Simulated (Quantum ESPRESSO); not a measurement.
# Si: band edges, effective masses and transport, part 3 of 5

Aim: where do the bands of Si have their extrema, how heavy are electrons and holes, and what Seebeck coefficient follows?

Quantum ESPRESSO 7.5; DFT PBEsol, scalar-relativistic, plane waves, GBRV ultrasoft pseudopotentials.

So far, gap on the ground-state mesh (eV): step 2 (a first look on a coarse mesh) 0.594; step 3 (relaxing the structure) 0.476. The relaxed cell has a = 5.432 Å (conventional setting).

## Step 4: Ground state

The self-consistent density of the unstrained cell, on which its band runs build.

scf.in reads:

```
 &control
    calculation='scf',
    prefix='x',
    outdir='./tmp',
    pseudo_dir='./pseudo',
    tprnfor=.true.,
    tstress=.true.,
 /
 &system
    ibrav=0,
    nat=2,
    ntyp=1,
    ecutwfc=40.0,
    ecutrho=240.0,
    occupations='fixed',
    nbnd=6,
 /
 &electrons
    conv_thr=1.0d-12,
    mixing_beta=0.7,
    electron_maxstep=100,
 /
ATOMIC_SPECIES
 Si     28.0850  Si.upf
CELL_PARAMETERS angstrom
     0.000000000    2.716060276    2.716060276
     2.716060276    0.000000000    2.716060276
     2.716060276    2.716060276    0.000000000
ATOMIC_POSITIONS crystal
 Si     0.000000000   0.000000000   0.000000000
 Si     0.250000000   0.250000000   0.250000000
K_POINTS automatic
 10 10 10 0 0 0
```

Launch:

```console
$ OMP_NUM_THREADS=1 mpirun -n 4 pw.x -nk 4 -in scf.in > scf.out
```

Log:

```text
[banner, memory and clock lines left out]
Program PWSCF v.7.5

     Message from routine setup:
     using ibrav=0 with symmetry is DISCOURAGED, use correct ibrav instead

     G-vector sticks info

     bravais-lattice index     =            0
     lattice parameter (alat)  =       7.2586  a.u.
     unit-cell volume          =     270.4237 (a.u.)^3
     number of atoms/cell      =            2
     number of atomic types    =            1
     number of electrons       =         8.00
     number of Kohn-Sham states=            6
     kinetic-energy cutoff     =      40.0000  Ry
     charge density cutoff     =     240.0000  Ry
     scf convergence threshold =      1.0E-12
     mixing beta               =       0.7000
     number of iterations used =            8  plain     mixing
     Exchange-correlation= SLA  PW   PSX  PSC
                           (   1   4  10   8   0   0   0)

     celldm(1)=   7.258607  celldm(2)=   0.000000  celldm(3)=   0.000000
     celldm(4)=   0.000000  celldm(5)=   0.000000  celldm(6)=   0.000000

     crystal axes: (cart. coord. in units of alat)
               a(1) = (   0.000000   0.707107   0.707107 )
               a(2) = (   0.707107   0.000000   0.707107 )
               a(3) = (   0.707107   0.707107   0.000000 )

     reciprocal axes: (cart. coord. in units 2 pi/alat)
               b(1) = ( -0.707107  0.707107  0.707107 )
               b(2) = (  0.707107 -0.707107  0.707107 )
               b(3) = (  0.707107  0.707107 -0.707107 )

     PseudoPot. # 1 for Si read from file:
     ./pseudo/Si.upf
     Pseudo is Ultrasoft + core correction, Zval =  4.0
     Using radial grid of  899 points,  6 beta functions with:
                l(1) =   0
                l(2) =   0
                l(3) =   1
                l(4) =   1
                l(5) =   2
                l(6) =   2
     Q(r) pseudized with  8 coefficients,  rinner =    0.900   0.900   0.900
                                                       0.900   0.900

     atomic species   valence    mass     pseudopotential
     Si                4.00    28.08500     Si( 1.00)

     48 Sym. Ops., with inversion, found (24 have fractional translation)

   Cartesian axes

     site n.     atom                  positions (alat units)
         1        Si     tau(   1) = (   0.0000000   0.0000000   0.0000000  )
         2        Si     tau(   2) = (   0.3535534   0.3535534   0.3535534  )

     number of k points=    47
                       cart. coord. in units 2pi/alat
        k(    1) = (   0.0000000   0.0000000   0.0000000), wk =   0.0020000
        k(    2) = (   0.0707107   0.0707107  -0.0707107), wk =   0.0160000
        k(    3) = (   0.1414214   0.1414214  -0.1414214), wk =   0.0160000
        k(    4) = (   0.2121320   0.2121320  -0.2121320), wk =   0.0160000
        k(    5) = (   0.2828427   0.2828427  -0.2828427), wk =   0.0160000
        k(    6) = (  -0.3535534  -0.3535534   0.3535534), wk =   0.0080000
        k(    7) = (   0.1414214  -0.0000000   0.0000000), wk =   0.0120000
        k(    8) = (   0.2121320   0.0707107  -0.0707107), wk =   0.0480000
        k(    9) = (   0.2828427   0.1414214  -0.1414214), wk =   0.0480000
        k(   10) = (   0.3535534   0.2121320  -0.2121320), wk =   0.0480000
        k(   11) = (  -0.2828427  -0.4242641   0.4242641), wk =   0.0480000
        k(   12) = (  -0.2121320  -0.3535534   0.3535534), wk =   0.0480000
        k(   13) = (  -0.1414214  -0.2828427   0.2828427), wk =   0.0480000
        k(   14) = (  -0.0707107  -0.2121320   0.2121320), wk =   0.0480000
        k(   15) = (   0.0000000  -0.1414214   0.1414214), wk =   0.0240000
        k(   16) = (   0.2828427  -0.0000000   0.0000000), wk =   0.0120000
[...]
k(   40) = (   0.0000000  -0.2828427   0.4242641), wk =   0.0480000
        k(   41) = (  -0.1414214  -0.5656854   0.7071068), wk =   0.0480000
        k(   42) = (  -0.0707107  -0.4949747   0.6363961), wk =   0.0960000
        k(   43) = (   0.0000000  -0.4242641   0.5656854), wk =   0.0480000
        k(   44) = (  -0.7071068   0.1414214   0.0000000), wk =   0.0240000
        k(   45) = (  -0.1414214  -0.4242641   0.7071068), wk =   0.0480000
        k(   46) = (  -0.0707107  -0.3535534   0.6363961), wk =   0.0480000
        k(   47) = (  -0.7071068   0.2828427   0.0000000), wk =   0.0240000

     Dense  grid:    16889 G-vectors     FFT dimensions: (  36,  36,  36)

     Smooth grid:     9305 G-vectors     FFT dimensions: (  32,  32,  32)

     Initial potential from superposition of free atoms

     starting charge       7.9987, renormalised to       8.0000
     Starting wfcs are    8 randomized atomic wfcs

     per-process dynamical memory:    15.6 Mb

     Self-consistent Calculation

     iteration #  1     ecut=    40.00 Ry     beta= 0.70
     Davidson diagonalization with overlap
     ethr =  1.00E-02,  avg # of iterations =  3.1

     Threshold (ethr) on eigenvalues was too large:
     Diagonalizing with lowered threshold

     Davidson diagonalization with overlap
     ethr =  6.37E-04,  avg # of iterations =  1.6

     total energy              =     -19.11703682 Ry
     estimated scf accuracy    <       0.05430389 Ry

     iteration #  2     ecut=    40.00 Ry     beta= 0.70
     Davidson diagonalization with overlap
     ethr =  6.79E-04,  avg # of iterations =  1.1

     total energy              =     -19.11964000 Ry
     estimated scf accuracy    <       0.00186088 Ry

     iteration #  3     ecut=    40.00 Ry     beta= 0.70
     Davidson diagonalization with overlap
     ethr =  2.33E-05,  avg # of iterations =  4.1

     total energy              =     -19.11990858 Ry
     estimated scf accuracy    <       0.00003504 Ry

     iteration #  4     ecut=    40.00 Ry     beta= 0.70
     Davidson diagonalization with overlap
     ethr =  4.38E-07,  avg # of iterations =  4.9

     total energy              =     -19.11994699 Ry
     estimated scf accuracy    <       0.00000034 Ry

     iteration #  5     ecut=    40.00 Ry     beta= 0.70
     Davidson diagonalization with overlap
     ethr =  4.24E-09,  avg # of iterations =  3.8

     total energy              =     -19.11994742 Ry
     estimated scf accuracy    <       0.00000003 Ry

     iteration #  6     ecut=    40.00 Ry     beta= 0.70
     Davidson diagonalization with overlap
     ethr =  3.22E-10,  avg # of iterations =  2.0

     total energy              =     -19.11994742 Ry
     estimated scf accuracy    <          1.5E-10 Ry

     iteration #  7     ecut=    40.00 Ry     beta= 0.70
     Davidson diagonalization with overlap
     ethr =  1.88E-12,  avg # of iterations =  4.5

     total energy              =     -19.11994742 Ry
     estimated scf accuracy    <          1.3E-11 Ry

     iteration #  8     ecut=    40.00 Ry     beta= 0.70
     Davidson diagonalization with overlap
     ethr =  1.63E-13,  avg # of iterations =  2.6

     End of self-consistent calculation

          k = 0.0000 0.0000 0.0000 (  1139 PWs)   bands (ev):

    -5.8430   6.1395   6.1395   6.1395   8.6600   8.6600

          k = 0.0707 0.0707-0.0707 (  1179 PWs)   bands (ev):

    -5.7117   4.9824   5.9385   5.9385   8.6588   8.9547

          k = 0.1414 0.1414-0.1414 (  1167 PWs)   bands (ev):

    -5.3241   3.1105   5.5551   5.5551   8.2921   9.4626

          k = 0.2121 0.2121-0.2121 (  1161 PWs)   bands (ev):

    -4.7063   1.3176   5.2195   5.2195   7.9252   9.6249

          k = 0.2828 0.2828-0.2828 (  1161 PWs)   bands (ev):

    -3.9544  -0.1657   5.0072   5.0072   7.6841   9.4997

          k =-0.3536-0.3536 0.3536 (  1170 PWs)   bands (ev):

    -3.4972  -0.8701   4.9358   4.9358   7.6016   9.4214

          k = 0.1414-0.0000 0.0000 (  1171 PWs)   bands (ev):

    -5.6677   5.1959   5.5546   5.5546   8.2645   9.4579

          k = 0.2121 0.0707-0.0707 (  1164 PWs)   bands (ev):

    -5.3644   3.6742   5.1166   5.2884   8.3197   9.5053

          k = 0.2828 0.1414-0.1414 (  1159 PWs)   bands (ev):

    -4.8189   1.9057   4.7970   4.8505   8.4490   9.4808

          k = 0.3536 0.2121-0.2121 (  1150 PWs)   bands (ev):

    -4.0911   0.3251   4.4362   4.6506   8.3044   9.4257

          k =-0.2828-0.4243 0.4243 (  1158 PWs)   bands (ev):

    -3.4437  -0.7203   4.1438   4.6855   8.2195   9.3861

          k =-0.2121-0.3536 0.3536 (  1157 PWs)   bands (ev):

    -3.6132  -0.4690   4.0135   4.8877   8.2843   9.5161

          k =-0.1414-0.2828 0.2828 (  1154 PWs)   bands (ev):

    -4.3482   0.8215   4.0719   5.2251   8.4929   9.7046

          k =-0.0707-0.2121 0.2121 (  1156 PWs)   bands (ev):

    -5.0271   2.4787   4.3466   5.6342   8.8079   9.4677

          k = 0.0000-0.1414 0.1414 (  1165 PWs)   bands (ev):

    -5.4946   4.0972   4.9597   5.9634   9.0190   9.0765

          k = 0.2828-0.0000 0.0000 (  1170 PWs)   bands (ev):

    -5.1458   3.5107   4.6367   4.6367   7.5197   9.9397

          k = 0.3536 0.0707-0.0707 (  1154 PWs)   bands (ev):

[...]
k = 0.4243 0.1414-0.1414 (  1156 PWs)   bands (ev):

[...]
k =-0.2121-0.4950 0.4950 (  1158 PWs)   bands (ev):

[...]
k =-0.1414-0.4243 0.4243 (  1163 PWs)   bands (ev):

[...]
k =-0.0707-0.3536 0.3536 (  1150 PWs)   bands (ev):

[...]
k = 0.0000-0.2828 0.2828 (  1159 PWs)   bands (ev):

[...]
k = 0.4243 0.0000-0.0000 (  1166 PWs)   bands (ev):

[...]
k = 0.4950 0.0707-0.0707 (  1149 PWs)   bands (ev):

[...]
k =-0.1414-0.5657 0.5657 (  1146 PWs)   bands (ev):

[...]
k =-0.0707-0.4950 0.4950 (  1150 PWs)   bands (ev):

[...]
k =-0.0000-0.4243 0.4243 (  1145 PWs)   bands (ev):

[...]
k = 0.5657-0.0000 0.0000 (  1154 PWs)   bands (ev):

[...]
k =-0.0707-0.6364 0.6364 (  1148 PWs)   bands (ev):

[...]
k = 0.0000-0.5657 0.5657 (  1152 PWs)   bands (ev):

[...]
k =-0.7071 0.0000 0.0000 (  1162 PWs)   bands (ev):

[...]
k = 0.2828 0.1414 0.0000 (  1154 PWs)   bands (ev):

[...]
k = 0.3536 0.2121-0.0707 (  1152 PWs)   bands (ev):

[...]
k =-0.2828-0.4243 0.5657 (  1156 PWs)   bands (ev):

[...]
k =-0.2121-0.3536 0.4950 (  1156 PWs)   bands (ev):

[...]
k = 0.4243 0.1414-0.0000 (  1152 PWs)   bands (ev):

[...]
k =-0.2121-0.4950 0.6364 (  1158 PWs)   bands (ev):

[...]
k =-0.1414-0.4243 0.5657 (  1158 PWs)   bands (ev):

[...]
k =-0.0707-0.3536 0.4950 (  1156 PWs)   bands (ev):

[...]
k = 0.0000-0.2828 0.4243 (  1149 PWs)   bands (ev):

[...]
k =-0.1414-0.5657 0.7071 (  1162 PWs)   bands (ev):

[...]
k =-0.0707-0.4950 0.6364 (  1153 PWs)   bands (ev):

[...]
k = 0.0000-0.4243 0.5657 (  1153 PWs)   bands (ev):

    -2.2636  -0.8814   1.7478   3.3970   8.2146  11.1671

          k =-0.7071 0.1414 0.0000 (  1156 PWs)   bands (ev):

    -1.6330  -1.6330   2.8437   2.8437   7.6068   7.6068

          k =-0.1414-0.4243 0.7071 (  1151 PWs)   bands (ev):

    -2.6795  -0.4282   2.1111   3.1101   9.4598   9.8167

          k =-0.0707-0.3536 0.6364 (  1162 PWs)   bands (ev):

    -2.1644  -0.9393   1.9509   2.8552   9.7225  10.0599

          k =-0.7071 0.2828 0.0000 (  1160 PWs)   bands (ev):

    -1.5362  -1.5362   2.3170   2.3170   9.4880   9.4880

     highest occupied, lowest unoccupied level (ev):     6.1395    6.6156

!    total energy              =     -19.11994742 Ry
     estimated scf accuracy    <          6.7E-13 Ry

     The total energy is the sum of the following terms:
     one-electron contribution =       5.10353829 Ry
     hartree contribution      =       1.09525767 Ry
     xc contribution           =      -8.52635749 Ry
     ewald contribution        =     -16.79238589 Ry

     convergence has been achieved in   8 iterations

     Forces acting on atoms (cartesian axes, Ry/au):

     atom    1 type  1   force =     0.00000000    0.00000000    0.00000000
     atom    2 type  1   force =    -0.00000000   -0.00000000   -0.00000000

     Total force =     0.000000     Total SCF correction =     0.000000

     Computing stress (Cartesian axis) and pressure

          total   stress  (Ry/bohr**3)                   (kbar)     P=        0.00
   0.00000001   0.00000000   0.00000000            0.00        0.00        0.00
   0.00000000   0.00000001   0.00000000            0.00        0.00        0.00
   0.00000000   0.00000000   0.00000001            0.00        0.00        0.00

     XML data file, charge density, pseudopotentials, collected wavefunctions
```

Wall time 3.9 s (4 MPI ranks of Arm Neoverse N1, shared host); peak memory 0.08 GiB; 15 s of CPU time.

At this level the gap is 0.48 eV on the k-mesh of the self-consistent run, which can miss the band edges.

## Step 5: Bands over the whole zone

Transport needs the bands over the whole zone. They are solved at fixed density on 18×18×18 points, with empty bands.

nscf.in reads:

```
 &control
  verbosity = 'high'
    calculation='nscf',
    prefix='x',
    outdir='./tmp',
    pseudo_dir='./pseudo',
 /
 &system
  nbnd = 12
    ibrav=0,
    nat=2,
    ntyp=1,
    ecutwfc=40.0,
    ecutrho=240.0,
    occupations='fixed',
 /
 &electrons
  diago_full_acc = .true.
  diago_thr_init = 1.0d-9
    conv_thr=1.0d-12,
    mixing_beta=0.7,
    electron_maxstep=100,
 /
ATOMIC_SPECIES
 Si     28.0850  Si.upf
CELL_PARAMETERS angstrom
     0.000000000    2.716060276    2.716060276
     2.716060276    0.000000000    2.716060276
     2.716060276    2.716060276    0.000000000
ATOMIC_POSITIONS crystal
 Si     0.000000000   0.000000000   0.000000000
 Si     0.250000000   0.250000000   0.250000000
K_POINTS automatic
 18 18 18 0 0 0
```

Launch:

```console
$ OMP_NUM_THREADS=1 mpirun -n 4 pw.x -nk 4 -in nscf.in > nscf.out
```

Log:

```text
[banner, memory and clock lines left out]
Program PWSCF v.7.5

     Atomic positions and unit cell read from directory:
     ./tmp/x.save/

     Message from routine setup:
     using ibrav=0 with symmetry is DISCOURAGED, use correct ibrav instead

     G-vector sticks info

     bravais-lattice index     =            0
     lattice parameter (alat)  =       7.2586  a.u.
     unit-cell volume          =     270.4237 (a.u.)^3
     number of atoms/cell      =            2
     number of atomic types    =            1
     number of electrons       =         8.00
     number of Kohn-Sham states=           12
     kinetic-energy cutoff     =      40.0000  Ry
     charge density cutoff     =     240.0000  Ry
     Exchange-correlation= SLA  PW   PSX  PSC
                           (   1   4  10   8   0   0   0)

     celldm(1)=   7.258607  celldm(2)=   0.000000  celldm(3)=   0.000000
     celldm(4)=   0.000000  celldm(5)=   0.000000  celldm(6)=   0.000000

     crystal axes: (cart. coord. in units of alat)
               a(1) = (   0.000000   0.707107   0.707107 )
               a(2) = (   0.707107   0.000000   0.707107 )
               a(3) = (   0.707107   0.707107   0.000000 )

     reciprocal axes: (cart. coord. in units 2 pi/alat)
               b(1) = ( -0.707107  0.707107  0.707107 )
               b(2) = (  0.707107 -0.707107  0.707107 )
               b(3) = (  0.707107  0.707107 -0.707107 )

     PseudoPot. # 1 for Si read from file:
     ./pseudo/Si.upf
     Pseudo is Ultrasoft + core correction, Zval =  4.0
     Using radial grid of  899 points,  6 beta functions with:
                l(1) =   0
                l(2) =   0
                l(3) =   1
                l(4) =   1
                l(5) =   2
                l(6) =   2
     Q(r) pseudized with  8 coefficients,  rinner =    0.900   0.900   0.900
                                                       0.900   0.900

     atomic species   valence    mass     pseudopotential
     Si                4.00    28.08500     Si( 1.00)

     48 Sym. Ops., with inversion, found (24 have fractional translation)

   Cartesian axes

     site n.     atom                  positions (alat units)
         1        Si     tau(   1) = (   0.0000000   0.0000000   0.0000000  )
         2        Si     tau(   2) = (   0.3535534   0.3535534   0.3535534  )

   Crystallographic axes

     site n.     atom                  positions (cryst. coord.)
         1        Si     tau(   1) = (  0.0000000  0.0000000  0.0000000  )
         2        Si     tau(   2) = (  0.2500000  0.2500000  0.2500000  )

     number of k points=   195
                       cart. coord. in units 2pi/alat
        k(    1) = (   0.0000000   0.0000000   0.0000000), wk =   0.0003429
        k(    2) = (   0.0392837   0.0392837  -0.0392837), wk =   0.0027435
        k(    3) = (   0.0785674   0.0785674  -0.0785674), wk =   0.0027435
        k(    4) = (   0.1178511   0.1178511  -0.1178511), wk =   0.0027435
        k(    5) = (   0.1571348   0.1571348  -0.1571348), wk =   0.0027435
        k(    6) = (   0.1964186   0.1964186  -0.1964186), wk =   0.0027435
        [...]

                       cryst. coord.
        k(    1) = (   0.0000000   0.0000000   0.0000000), wk =   0.0003429
        k(    2) = (  -0.0000000  -0.0000000   0.0555556), wk =   0.0027435
        k(    3) = (  -0.0000000  -0.0000000   0.1111111), wk =   0.0027435
        k(    4) = (   0.0000000   0.0000000   0.1666667), wk =   0.0027435
        k(    5) = (  -0.0000000  -0.0000000   0.2222222), wk =   0.0027435
        k(    6) = (  -0.0000000  -0.0000000   0.2777778), wk =   0.0027435
        [...]

     Dense  grid:    16889 G-vectors     FFT dimensions: (  36,  36,  36)

     Smooth grid:     9305 G-vectors     FFT dimensions: (  32,  32,  32)

     Dynamical RAM for                 wfc:       0.21 MB

     Dynamical RAM for     wfc (w. buffer):       0.21 MB

     Dynamical RAM for           str. fact:       0.26 MB

     Dynamical RAM for           local pot:       0.00 MB

     Dynamical RAM for          nlocal pot:       0.63 MB

     Dynamical RAM for                qrad:       1.24 MB

     Dynamical RAM for          rho,v,vnew:       1.84 MB

     Dynamical RAM for           G-vectors:       1.04 MB

     Dynamical RAM for          h,s,v(r/c):       0.03 MB

     Dynamical RAM for          <psi|beta>:       0.01 MB

     Dynamical RAM for                 psi:       0.42 MB

     Dynamical RAM for                hpsi:       0.42 MB

     Dynamical RAM for                spsi:       0.42 MB

     Dynamical RAM for      wfcinit/wfcrot:       0.43 MB

     Dynamical RAM for           addusdens:      12.30 MB

     The potential is recalculated from file :
     ./tmp/x.save/charge-density

     Starting wfcs are    8 randomized atomic wfcs +    4 random wfcs

     Band Structure Calculation
     Davidson diagonalization with overlap

     Computing kpt #:     1  of    49 on this pool

     Computing kpt #:     2  of    49 on this pool

     Computing kpt #:     3  of    49 on this pool

     Computing kpt #:     4  of    49 on this pool

     Computing kpt #:     5  of    49 on this pool

     Computing kpt #:     6  of    49 on this pool

     Computing kpt #:     7  of    49 on this pool

     Computing kpt #:     8  of    49 on this pool

     Computing kpt #:     9  of    49 on this pool

     Computing kpt #:    10  of    49 on this pool

     Computing kpt #:    11  of    49 on this pool

     Computing kpt #:    12  of    49 on this pool

     Computing kpt #:    13  of    49 on this pool

     Computing kpt #:    14  of    49 on this pool

     Computing kpt #:    15  of    49 on this pool

     Computing kpt #:    16  of    49 on this pool

[...]
Computing kpt #:    42  of    49 on this pool

     Computing kpt #:    43  of    49 on this pool

     Computing kpt #:    44  of    49 on this pool

     Computing kpt #:    45  of    49 on this pool

     Computing kpt #:    46  of    49 on this pool

     Computing kpt #:    47  of    49 on this pool

     Computing kpt #:    48  of    49 on this pool

     Computing kpt #:    49  of    49 on this pool

     ethr =  1.00E-09,  avg # of iterations = 35.2

     End of band structure calculation

          k = 0.0000 0.0000 0.0000 (  1139 PWs)   bands (ev):

    -5.8430   6.1395   6.1395   6.1395   8.6600   8.6600   8.6600   9.4387
    13.8404  13.8404  13.8493  17.2412

          k = 0.0393 0.0393-0.0393 (  1179 PWs)   bands (ev):

    -5.8024   5.7020   6.0708   6.0708   8.7191   8.7602   8.7602   9.7417
    13.6994  13.6994  14.0312  17.0734

          k = 0.0786 0.0786-0.0786 (  1185 PWs)   bands (ev):

    -5.6811   4.7823   5.8989   5.8989   8.6275   9.0126   9.0126  10.5530
    13.4072  13.4072  14.5126  16.7297

          k = 0.1179 0.1179-0.1179 (  1173 PWs)   bands (ev):

    -5.4808   3.7407   5.6847   5.6847   8.4263   9.3107   9.3107  11.5269
    13.1769  13.1769  15.0090  16.6150

     [... levels at further points cut ...]
          k =-0.7071 0.3143-0.0000 (  1156 PWs)   bands (ev):

    -1.5242  -1.5242   2.2625   2.2625   9.9469   9.9469  11.4832  11.4832
    16.6653  16.6653  19.1014  19.1014

     highest occupied, lowest unoccupied level (ev):     6.1395    6.6155

     XML data file, pseudopotentials, collected wavefunctions
```

The job ended after 13 s (4 MPI ranks; peak memory 0.08 GiB; 53 s of CPU time).

This step gave:

| Property | Result |
| --- | --- |
| gap on the band mesh | 0.4761 eV |

[end of part 3 of 5]

[Launcher and loader lines and one remark on files are left out of these logs.]

[Logs are printed without paths, hosts, clocks, repeated set-up lines and the standing remarks that a program may print on its own settings, such as how far it seeks lower states.]

[Hosts, paths, dates, database ids (printed as entryN), source tags and the programs' standing remarks are cut or masked in the printed files.]
